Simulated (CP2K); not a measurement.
## Inner-shell spectrum of 2-pyridone

Where do the core excitations of 2-pyridone lie (C K edge), and which settings decide that?

Calculated with CP2K 2026.2; linear-response TDDFT with core-valence separation, all-electron GAPW.

**1. The structure**

Bond lengths: O1–C2 1.225 Å, C2–C3 1.487 Å, C3–C4 1.341 Å, C4–C5 1.445 Å, C5–C6 1.339 Å, C2–N7 1.375 Å, C6–N7 1.372 Å, C3–H8 1.081 Å, C4–H9 1.085 Å, C5–H10 1.085 Å, C6–H11 1.085 Å, N7–H12 1.012 Å. Angles: O1–C2–C3 121.3°, O1–C2–N7 122.9°, C3–C2–N7 115.8°, C2–C3–C4 119.6°, C2–C3–H8 117.1°, C4–C3–H8 123.3°, C3–C4–C5 120.7°, C3–C4–H9 120.9°, C5–C4–H9 118.4°, C4–C5–C6 119.8°, C4–C5–H10 118.8°, C6–C5–H10 121.4°, C5–C6–N7 120.2°, C5–C6–H11 122.8°.

**2. Relaxing the start structure**

The start structure is a rough guess, built from the bonding pattern.

Input file run.inp:

```
&GLOBAL
  PROJECT mol
  RUN_TYPE GEO_OPT
  PRINT_LEVEL LOW
  PREFERRED_DIAG_LIBRARY SCALAPACK
&END GLOBAL
&MOTION
  &GEO_OPT
    OPTIMIZER BFGS
    MAX_ITER 60
    MAX_FORCE 6.0E-4
    MAX_DR 6.0E-3
    RMS_DR 3.0E-3
  &END GEO_OPT
&END MOTION
&FORCE_EVAL
  &DFT
    BASIS_SET_FILE_NAME BASIS_MOLOPT_UZH
    POTENTIAL_FILE_NAME POTENTIAL_UZH
    CHARGE 0
    &MGRID
      CUTOFF 320
      REL_CUTOFF 40
    &END MGRID
    &SCF
      EPS_SCF 1.0E-6
      MAX_SCF 60
    &END SCF
    &XC
      &XC_FUNCTIONAL PBE
      &END XC_FUNCTIONAL
    &END XC
  &END DFT
  &SUBSYS
    &CELL
      ABC 13 13 13
      PERIODIC XYZ
    &END CELL
    &TOPOLOGY
      &CENTER_COORDINATES
      &END CENTER_COORDINATES
    &END TOPOLOGY
    &COORD
      O     2.607600    0.390500    0.096500
      C     1.398300    0.199000    0.051600
      C     0.436800    1.332700    0.032300
      C    -0.880100    1.083700   -0.017000
      C    -1.373400   -0.273900   -0.051700
      C    -0.509000   -1.296200   -0.034400
      N     0.841000   -1.057900    0.016000
      H     0.852500    2.330600    0.059700
      H    -1.600800    1.894400   -0.032000
      H    -2.444700   -0.439900   -0.091400
      H    -0.824900   -2.333800   -0.058700
      H     1.496600   -1.829200    0.029200
    &END COORD
    &KIND O
      BASIS_SET TZV2P-MOLOPT-PBE-GTH-q6
      POTENTIAL GTH-PBE-q6
    &END KIND
    &KIND C
      BASIS_SET TZV2P-MOLOPT-PBE-GTH-q4
      POTENTIAL GTH-PBE-q4
    &END KIND
    &KIND N
      BASIS_SET TZV2P-MOLOPT-PBE-GTH-q5
      POTENTIAL GTH-PBE-q5
    &END KIND
    &KIND H
      BASIS_SET TZV2P-MOLOPT-PBE-GTH-q1
      POTENTIAL GTH-PBE-q1
    &END KIND
  &END SUBSYS
&END FORCE_EVAL
```

The run is started by

```bash
> OMP_NUM_THREADS=4 cp2k.psmp -i run.inp -o run.out
```

Numbers of over 12 decimals in the logs are rounded to 6 here.

Log:

```text
 [... set-up and first SCF ...]
    18 DIIS/Diag.  0.60E-06    0.7     0.00000078       -57.3773232729 -1.26E-12
  *** SCF run converged in    18 steps ***
  Electronic density on regular grids:        -35.9999999779        0.0000000221
  Core density on regular grids:               35.9999999977       -0.0000000023
  Total charge density on r-space grids:        0.0000000198
  Total charge density g-space grids:           0.0000000198
  Overlap energy of the core charge distribution:               3.63104e-06
[...]
Total charge density on r-space grids:        0.0000000205
  Total charge density g-space grids:           0.0000000205
  Overlap energy of the core charge distribution:               2.6326e-06
  Self energy of the core charge distribution:               -140.079278
  Core Hamiltonian energy:                                     42.490718
  Hartree energy:                                              56.708531
  Exchange-correlation energy:                                -16.502406
  Total energy:                                               -57.382432
 ENERGY| Total FORCE_EVAL ( QS ) energy [hartree]            -57.382432
```

Wall time 1.8 min (4 threads of Arm Neoverse V2, shared host); peak memory 1.3 GiB.

The optimisation converged. Bond lengths (Å): O1–C2 1.240, C2–C3 1.449, C2–N7 1.423, C3–C4 1.372, C4–C5 1.424, C5–C6 1.369, C6–N7 1.365, C–H 1.086 to 1.091, N–H 1.019.

**3. C K edge, PBEh(45%), aug-cc-pVDZ**

One atom of each bonding pattern is excited: C2 (bonded to C, N and O), C3 (bonded to 2 C and H), C4 (bonded to 2 C and H), C5 (bonded to 2 C and H) and C6 (bonded to C, N and H).

Input file run.inp:

```
&GLOBAL
  PROJECT mol
  RUN_TYPE ENERGY
  PRINT_LEVEL LOW
  PREFERRED_DIAG_LIBRARY SCALAPACK
&END GLOBAL
&FORCE_EVAL
  &DFT
    BASIS_SET_FILE_NAME EMSL_BASIS_SETS
    POTENTIAL_FILE_NAME POTENTIAL
    AUTO_BASIS RI_XAS MEDIUM
    CHARGE 0
    &MGRID
      CUTOFF 300
      REL_CUTOFF 50
      NGRIDS 5
    &END MGRID
    &QS
      METHOD GAPW
    &END QS
    &POISSON
      PERIODIC NONE
      PSOLVER WAVELET
    &END POISSON
    &SCF
      SCF_GUESS ATOMIC
      EPS_SCF 1.0E-07
      MAX_SCF 60
    &END SCF
    &XC
      &XC_FUNCTIONAL
        &HYB_GGA_XC_PBEH
          _BETA 0.45
        &END HYB_GGA_XC_PBEH
      &END XC_FUNCTIONAL
      &HF
        FRACTION 0.45
        &MEMORY
          MAX_MEMORY 6000
        &END MEMORY
      &END HF
    &END XC
    &XAS_TDP
      &DONOR_STATES
        DEFINE_EXCITED BY_INDEX
        ATOM_LIST 2 3 4 5 6
        STATE_TYPES 1s 1s 1s 1s 1s
        N_SEARCH 7
        LOCALIZE
      &END DONOR_STATES
      TAMM_DANCOFF T
      N_EXCITED 30
      GRID C 150 200
      &KERNEL
        RI_REGION 3
        &XC_FUNCTIONAL
          &HYB_GGA_XC_PBEH
            _BETA 0.45
          &END HYB_GGA_XC_PBEH
        &END XC_FUNCTIONAL
        &EXACT_EXCHANGE
          FRACTION 0.45
        &END EXACT_EXCHANGE
      &END KERNEL
    &END XAS_TDP
    &LOCALIZE
    &END LOCALIZE
  &END DFT
  &SUBSYS
    &CELL
      ABC 14 14 14
      PERIODIC NONE
    &END CELL
    &TOPOLOGY
      &CENTER_COORDINATES
      &END CENTER_COORDINATES
    &END TOPOLOGY
    &COORD
      O     2.660069    0.353384    0.095500
      C     1.425871    0.245821    0.049532
      C     0.450431    1.317653    0.032192
      C    -0.897985    1.068396   -0.015572
      C    -1.409555   -0.260234   -0.051092
      C    -0.514035   -1.296051   -0.035962
      N     0.826544   -1.044221    0.009034
      H     0.848313    2.329646    0.062003
      H    -1.597403    1.905434   -0.026319
      H    -2.476538   -0.460662   -0.087752
      H    -0.808044   -2.344199   -0.057229
      H     1.492332   -1.814967    0.025665
    &END COORD
    &KIND O
      BASIS_SET aug-cc-pVDZ
      POTENTIAL ALL
    &END KIND
    &KIND C
      BASIS_SET aug-cc-pVDZ
      POTENTIAL ALL
    &END KIND
    &KIND N
      BASIS_SET aug-cc-pVDZ
      POTENTIAL ALL
    &END KIND
    &KIND H
      BASIS_SET aug-cc-pVDZ
      POTENTIAL ALL
    &END KIND
  &END SUBSYS
&END FORCE_EVAL
```

Log:

```text
[banner, memory and clock lines left out]
 [... set-up lines ...]
 [... banner ...]
 TOTAL NUMBERS AND MAXIMUM NUMBERS
  Total number of            - Atomic kinds:                                   4
                             - Atoms:                                         12
                             - Shell sets:                                    81
                             - Shells:                                        88
                             - Primitive Cartesian functions:                154
                             - Cartesian basis functions:                    220
                             - Spherical basis functions:                    206
  Maximum angular momentum of the orbital basis functions:                     2
 SCF PARAMETERS         Density guess:                                    ATOMIC
                        max_scf:                                              60
                        max_scf_history:                                       0
                        max_diis:                                              4
                        eps_scf:                                        1.00E-07
                        eps_scf_history:                                0.00E+00
                        eps_diis:                                       1.00E-01
                        eps_eigval:                                     1.00E-05
                        level_shift [a.u.]:                             0.000000
                        Mixing method:                           DIRECT_P_MIXING
                        No outer SCF
 Extrapolation method: initial_guess
 Number of electrons:                                                         50
 Number of occupied orbitals:                                                 25
 Number of molecular orbitals:                                                25
 Number of orbital functions:                                                206
 Number of independent orbital functions:                                    206
 SCF WAVEFUNCTION OPTIMIZATION
  Step     Update method      Time    Convergence         Total energy    Change
     1 P_Mix/Diag. 0.40E+00   10.7     1.84052413      -325.3367093029 -3.25E+02
     2 P_Mix/Diag. 0.40E+00    2.3     1.06614866      -324.2364767194  1.10E+00
     3 P_Mix/Diag. 0.40E+00    2.3     0.63467254      -323.7321132234  5.04E-01
     4 P_Mix/Diag. 0.40E+00    2.3     0.38204788      -323.4890418084  2.43E-01
     5 P_Mix/Diag. 0.40E+00    2.2     0.22889126      -323.3653732404  1.24E-01
     6 P_Mix/Diag. 0.40E+00    2.2     0.13617337      -323.2994167626  6.60E-02
     7 P_Mix/Diag. 0.40E+00    2.2     0.08481865      -323.2629190277  3.65E-02
     8 DIIS/Diag.  0.20E-02    2.1     0.05708138      -323.2421746639  2.07E-02
     9 DIIS/Diag.  0.50E-03    2.1     0.00093842      -323.2128327071  2.93E-02
    10 DIIS/Diag.  0.71E-03    2.2     0.00086109      -323.2128315453  1.16E-06
    11 DIIS/Diag.  0.44E-03    2.3     0.00096738      -323.2128331265 -1.58E-06
    12 DIIS/Diag.  0.65E-04    2.3     0.00013412      -323.2128336879 -5.61E-07
    13 DIIS/Diag.  0.47E-04    2.2     0.00002677      -323.2128336970 -9.01E-09
    14 DIIS/Diag.  0.38E-04    2.2     0.00001319      -323.2128336976 -6.32E-10
    15 DIIS/Diag.  0.22E-05    2.2     0.00000329      -323.2128336981 -5.03E-10
    16 DIIS/Diag.  0.13E-05    2.2     0.00000281      -323.2128336981 -2.64E-11
    17 DIIS/Diag.  0.66E-06    2.2     0.00000149      -323.2128336981 -2.33E-12
    18 DIIS/Diag.  0.35E-06    2.2     0.00000040      -323.2128336981 -6.82E-13
    19 DIIS/Diag.  0.33E-06    2.3     0.00000015      -323.2128336981 -2.84E-13
    20 DIIS/Diag.  0.18E-06    2.2     0.00000006      -323.2128336981 -5.68E-14
  *** SCF run converged in    20 steps ***
  Electronic density on regular grids:        -36.9616301002       13.0383698998
  Core density on regular grids:               50.0000000000       -0.0000000000
  Hard and soft densities (Lebedev):         -272.2786454229     -259.2402750558
  Total Rho_soft + Rho1_hard - Rho1_soft      -50.0000004673
  Total charge density (r-space):              -0.0000004673
  Total Rho_soft + Rho0_soft (g-space):        -0.0000005445
  Overlap energy of the core charge distribution:               1.01963e-05
  Self energy of the core charge distribution:               -273.325800
  Core Hamiltonian energy:                                    -48.222827
  Hartree energy:                                              99.928319
  Exchange-correlation energy:                                -10.108933
  Hartree-Fock Exchange energy:                               -19.120122
  GAPW| Exc from hard and soft atomic rho1:                   -14.883859
  GAPW| local Eh = 1 center integrals:                        -57.479622
  Total energy:                                              -323.212834
  !===========================================================================!
  !                              XAS TDP                                      !
  !    Starting TDDFPT driven X-rays absorption spectroscopy calculations     !
  !===========================================================================!
  # Create and initialize the XAS_TDP environment
 LOCALIZE| The spread relative to a set of orbitals is computed
[...]
[... set-up lines ...]
  XAS_TDP| Exact Exchange Kernel: Yes
  EXACT_EXCHANGE| Scale: 0.450
  EXACT_EXCHANGE| Potential : Coulomb
  EXACT_EXCHANGE| EPS_SCREENING: 1.0E-08
  XAS_TDP| Overlap matrix occupation:  1.00
  # Localizing core orbitals for better identification
    Spread Functional     sum_in -w_i ln(|z_in|^2)    sum_in w_i(1-|z_in|^2)
                          sum_in w_i(1-|z_in|^2)/n
    Initial Spread (Berry) :                 0.6259448634        0.6253977571
                                             0.0893425367
    Localization by iterative Jacobi rotation
    Localization  for spin   1 converged in      2 iterations
    Spread Functional     sum_in -w_i ln(|z_in|^2)    sum_in w_i(1-|z_in|^2)
                          sum_in w_i(1-|z_in|^2)/n
    Total Spread (Berry) :                   0.6165819765        0.6160526718
                                             0.0880075245
  # Diagonalize localized MOs wrt the KS matrix in the subspace of each excited
    atom for better donor state identification.
  # Assign the relevant subset of the    7  lowest energy MOs to excited atoms
                    Associated    Associated        Distance to   MO spread (Ang^2)
  Spin  MO index    atom index     atom kind    MO center (Ang)   -w_i ln(|z_ij|^2)
     1         3             2             C          8.121E-05           2.755E-02
     1         4             6             C          1.023E-04           2.757E-02
     1         5             4             C          4.928E-06           2.757E-02
     1         6             5             C          2.217E-05           2.757E-02
     1         7             3             C          1.728E-05           2.757E-02
  # Integrating the xc kernel on the atomic grids ...
      Excited atom, natoms in RI_REGION:
                 2                    9
                 3                    9
                 4                    9
                 5                    9
                 6                    9
  # Computing the RI 3-center Coulomb integrals ...
  # Computing the RI 3-center Exchange integrals for batch    1(/   3) of 2 atoms of kind: C
  # Start of calculations for donor state of type 1s for atom   4 of kind C
    The following localized MO(s) have been associated with the donor state(s)
    based on the overlap with the components of a minimal STO basis:
                                             Spin   MO index     overlap(sum)
                                                1          5          0.98007
    The next best overlap for spin 1 is 0.00000 for MO with index    1
    Mulliken population analysis retricted to the associated MO(s) yields:
                                                  Spin  MO index     charge
                                                     1         5      0.979
    Calculations done:
    First singlet XAS excitation energy (eV):                281.022305
  # Start of calculations for donor state of type 1s for atom   5 of kind C
    The following localized MO(s) have been associated with the donor state(s)
    based on the overlap with the components of a minimal STO basis:
                                             Spin   MO index     overlap(sum)
                                                1          6          0.98005
    The next best overlap for spin 1 is 0.00000 for MO with index    1
    Mulliken population analysis retricted to the associated MO(s) yields:
                                                  Spin  MO index     charge
                                                     1         6      0.979
    Calculations done:
    First singlet XAS excitation energy (eV):                281.733985
  # Computing the RI 3-center Exchange integrals for batch    2(/   3) of 1 atoms of kind: C
  # Start of calculations for donor state of type 1s for atom   6 of kind C
    The following localized MO(s) have been associated with the donor state(s)
    based on the overlap with the components of a minimal STO basis:
                                             Spin   MO index     overlap(sum)
                                                1          4          0.98512
    The next best overlap for spin 1 is 0.00000 for MO with index    1
    Mulliken population analysis retricted to the associated MO(s) yields:
                                                  Spin  MO index     charge
                                                     1         4      0.984
    Calculations done:
    First singlet XAS excitation energy (eV):                281.966884
  # Computing the RI 3-center Exchange integrals for batch    3(/   3) of 2 atoms of kind: C
  # Start of calculations for donor state of type 1s for atom   2 of kind C
    The following localized MO(s) have been associated with the donor state(s)
    based on the overlap with the components of a minimal STO basis:
                                             Spin   MO index     overlap(sum)
                                                1          3          0.99193
    The next best overlap for spin 1 is 0.00000 for MO with index    1
    Mulliken population analysis retricted to the associated MO(s) yields:
                                                  Spin  MO index     charge
                                                     1         3      0.992
    Calculations done:
    First singlet XAS excitation energy (eV):                283.407185
  # Start of calculations for donor state of type 1s for atom   3 of kind C
    The following localized MO(s) have been associated with the donor state(s)
    based on the overlap with the components of a minimal STO basis:
                                             Spin   MO index     overlap(sum)
                                                1          7          0.98017
    The next best overlap for spin 1 is 0.00000 for MO with index    1
    Mulliken population analysis retricted to the associated MO(s) yields:
                                                  Spin  MO index     charge
                                                     1         7      0.979
    Calculations done:
    First singlet XAS excitation energy (eV):                280.872986
  !===========================================================================!
  !     End of TDDFPT driven X-rays absorption spectroscopy calculations      !
  !===========================================================================!
 ENERGY| Total FORCE_EVAL ( QS ) energy [hartree]           -323.212834
```

Wall time 70 s (4 threads); peak memory 2.8 GiB; 3.4 min of CPU time.

[end of part 1 of 3]

[Banner, clock and machine lines of the logs are left out without a mark of their own.]

[Logs are printed without paths, hosts, clocks, repeated set-up lines and the standing remarks that a program may print on its own settings, such as how far it seeks lower states.]

[Hosts, paths, dates, database ids (printed as entryN), source tags and the programs' standing remarks are cut or masked in the printed files.]
